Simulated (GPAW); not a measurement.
## C chain with an Au atom bridging one bond: current against bias, fitted and tested on a withheld row

System: C chain with an Au atom bridging one bond, 12 C and 1 Au in the cell. Cell as run: a = 9.000, b = 9.000, c = 15.560 Å, angles 90.0, 90.0, 90.0°, 13 atoms. From the study “The basis that the transmission of a C chain with an Au atom bridging one bond needs”.

Method: GPAW LCAO, PAW setups; Landauer transmission from Green's functions with principal layers (ASE), zero bias; GPAW LCAO, PAW setups; Landauer transmission from Green's functions with principal layers (ASE), zero bias (GPAW 26.7.0). Settings shared by all rows: DZP basis, PBE, grid spacing 0.2 Å, smearing width 0.1 eV, energies (-2, 2, 0.05) eV, broadening 0.0001 eV, 1×1×5 SCF mesh, 22 k-points along the leads, period 5.12 Å, temperature 200 K. The geometry was built from estimated bond lengths and not relaxed, so the numbers describe this model structure. The run had no spin polarisation, so a magnetic state, which chains and small molecules with open shells often have, wasn't tested. Spin-orbit coupling is left out, which matters for the heavy atoms here. The currents use the zero-bias T(E) throughout, which holds only while the bias is small against the distance to the nearest feature.

Current through one cell, from the zero-bias transmission. not self-consistent under bias; the bias window is split evenly.

Computed values, one withheld:

```
bias (V)  current (μA)
     0.1          11.2
     0.2          22.4
     0.5          54.9
       1             ?
     1.5         158.8
       2         219.4
```

**Question.** What current should the row at bias = 1 V hold? Fit a suitable law to the other rows.

**Law.** With a transmission fixed at zero bias and a window split evenly, the current is odd in the bias: the first term is the conductance and the next ones follow the change of the transmission across the window. In symbols, I = c1 V + c3 V³ + c5 V⁵, with current in μA.

**Fit.** Least squares on 5 rows gives c1 = 111.191, c3 = -4.9352 and c5 = 1.1407.

```
bias (V)  computed     fit  computed − fit
     0.1      11.2   11.11            0.09
     0.2      22.4   22.20            0.20
     0.5      54.9   55.01           -0.11
     1.5     158.8  158.79            0.01
       2     219.4  219.40            0.00
```

In this fit the linear term is a conductance of 1.44 G₀ (G₀ = 77.48 μS).

**Prediction.** At bias = 1 V the law predicts 107.40 μA. The computed value is 105.3 μA, 2.10 below the prediction (2.0 % of it). The row lies between fitted rows, so this is an interpolation. The miss is 19 times the rms residual of the fit, 0.11.

The run (GPAW, transmission, PBE, LCAO, AuC12, 13 atoms, k-mesh 1×1×5, basis dzp, transverse mesh 1×1) took 56 s on 1 thread of Intel Xeon Platinum 8175M at 2.50GHz (Skylake/Cascade Lake), shared host.

[Logs are printed without paths, hosts, clocks, repeated set-up lines and the standing remarks that a program may print on its own settings, such as how far it seeks lower states.]

[Hosts, paths, dates, database ids (printed as entryN), source tags and the programs' standing remarks are cut or masked in the printed files.]
